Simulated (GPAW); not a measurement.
# Fe chain with one Si atom in line: current against bias, fitted and tested on a withheld row

System: Fe chain with one Si atom in line, 10 Fe and 1 Si in the cell. Cell as run: a = 9.000, b = 9.000, c = 24.787 Å, angles 90.0, 90.0, 90.0°, 11 atoms. From the study “The basis that the transmission of a Fe chain with one Si atom in line needs”.

Method: GPAW LCAO, PAW setups; Landauer transmission from Green's functions with principal layers (ASE), zero bias; GPAW LCAO, PAW setups; Landauer transmission from Green's functions with principal layers (ASE), zero bias (GPAW 26.7.0). Settings shared by all rows: DZP basis, PBE, grid spacing 0.18 Å, smearing width 0.1 eV, energies (-3, 3, 0.075) eV, broadening 0.0001 eV, 1×1×3 SCF mesh, 17 k-points along the leads, period 6.78 Å, temperature 200 K, collinear spin, starting moments 3 3 3 3 3 0 3 3 3 3 3 μB. The geometry was built from estimated bond lengths and not relaxed, so the numbers describe this model structure. The currents use the zero-bias T(E) throughout, which holds only while the bias is small against the distance to the nearest feature. One magnetic start was tried; another order may lie lower.

Current through one cell, from the zero-bias transmission. not self-consistent under bias; the bias window is split evenly.

Results; the value marked ? is withheld:

| bias (V) | current (μA) |
| --- | --- |
| 0.1 | 13.0 |
| 0.2 | 26.0 |
| 0.5 | ? |
| 1 | 129.0 |
| 1.5 | 191.5 |
| 2 | 252.2 |

**Question.** What current should the row at bias = 0.5 V hold? Fit a suitable law to the other rows.

**Law.** With a transmission fixed at zero bias and a window split evenly, the current is odd in the bias: the first term is the conductance and the next ones follow the change of the transmission across the window. In symbols, I = c1 V + c3 V³ + c5 V⁵, with current in μA.

**Fit.** Least squares on 5 rows gives c1 = 130.155, c3 = -1.2197 and c5 = 0.051457.

| bias (V) | computed | fit | computed − fit |
| --- | --- | --- | --- |
| 0.1 | 13.0 | 13.01 | -0.01 |
| 0.2 | 26.0 | 26.02 | -0.02 |
| 1 | 129.0 | 128.99 | 0.01 |
| 1.5 | 191.5 | 191.51 | -0.01 |
| 2 | 252.2 | 252.20 | 0.00 |

In this fit the linear term is a conductance of 1.68 G₀ (G₀ = 77.48 μS).

**Prediction.** At bias = 0.5 V the law predicts 64.93 μA. The computed value is 65.0 μA, within one unit of its last digit of the prediction. The row lies between fitted rows, so this is an interpolation. The miss is of the size of the rounding of the printed values.

Cost of the run (GPAW, transmission, PBE, LCAO, spin-polarised, Fe10Si, 11 atoms, k-mesh 1×1×3, basis dzp, transverse mesh 1×1): 10 min of wall time on 1 thread of Intel Xeon Platinum 8488C (Sapphire Rapids), shared host.

[Hosts, paths, dates, database ids (printed as entryN), source tags and the programs' standing remarks are cut or masked in the printed files.]
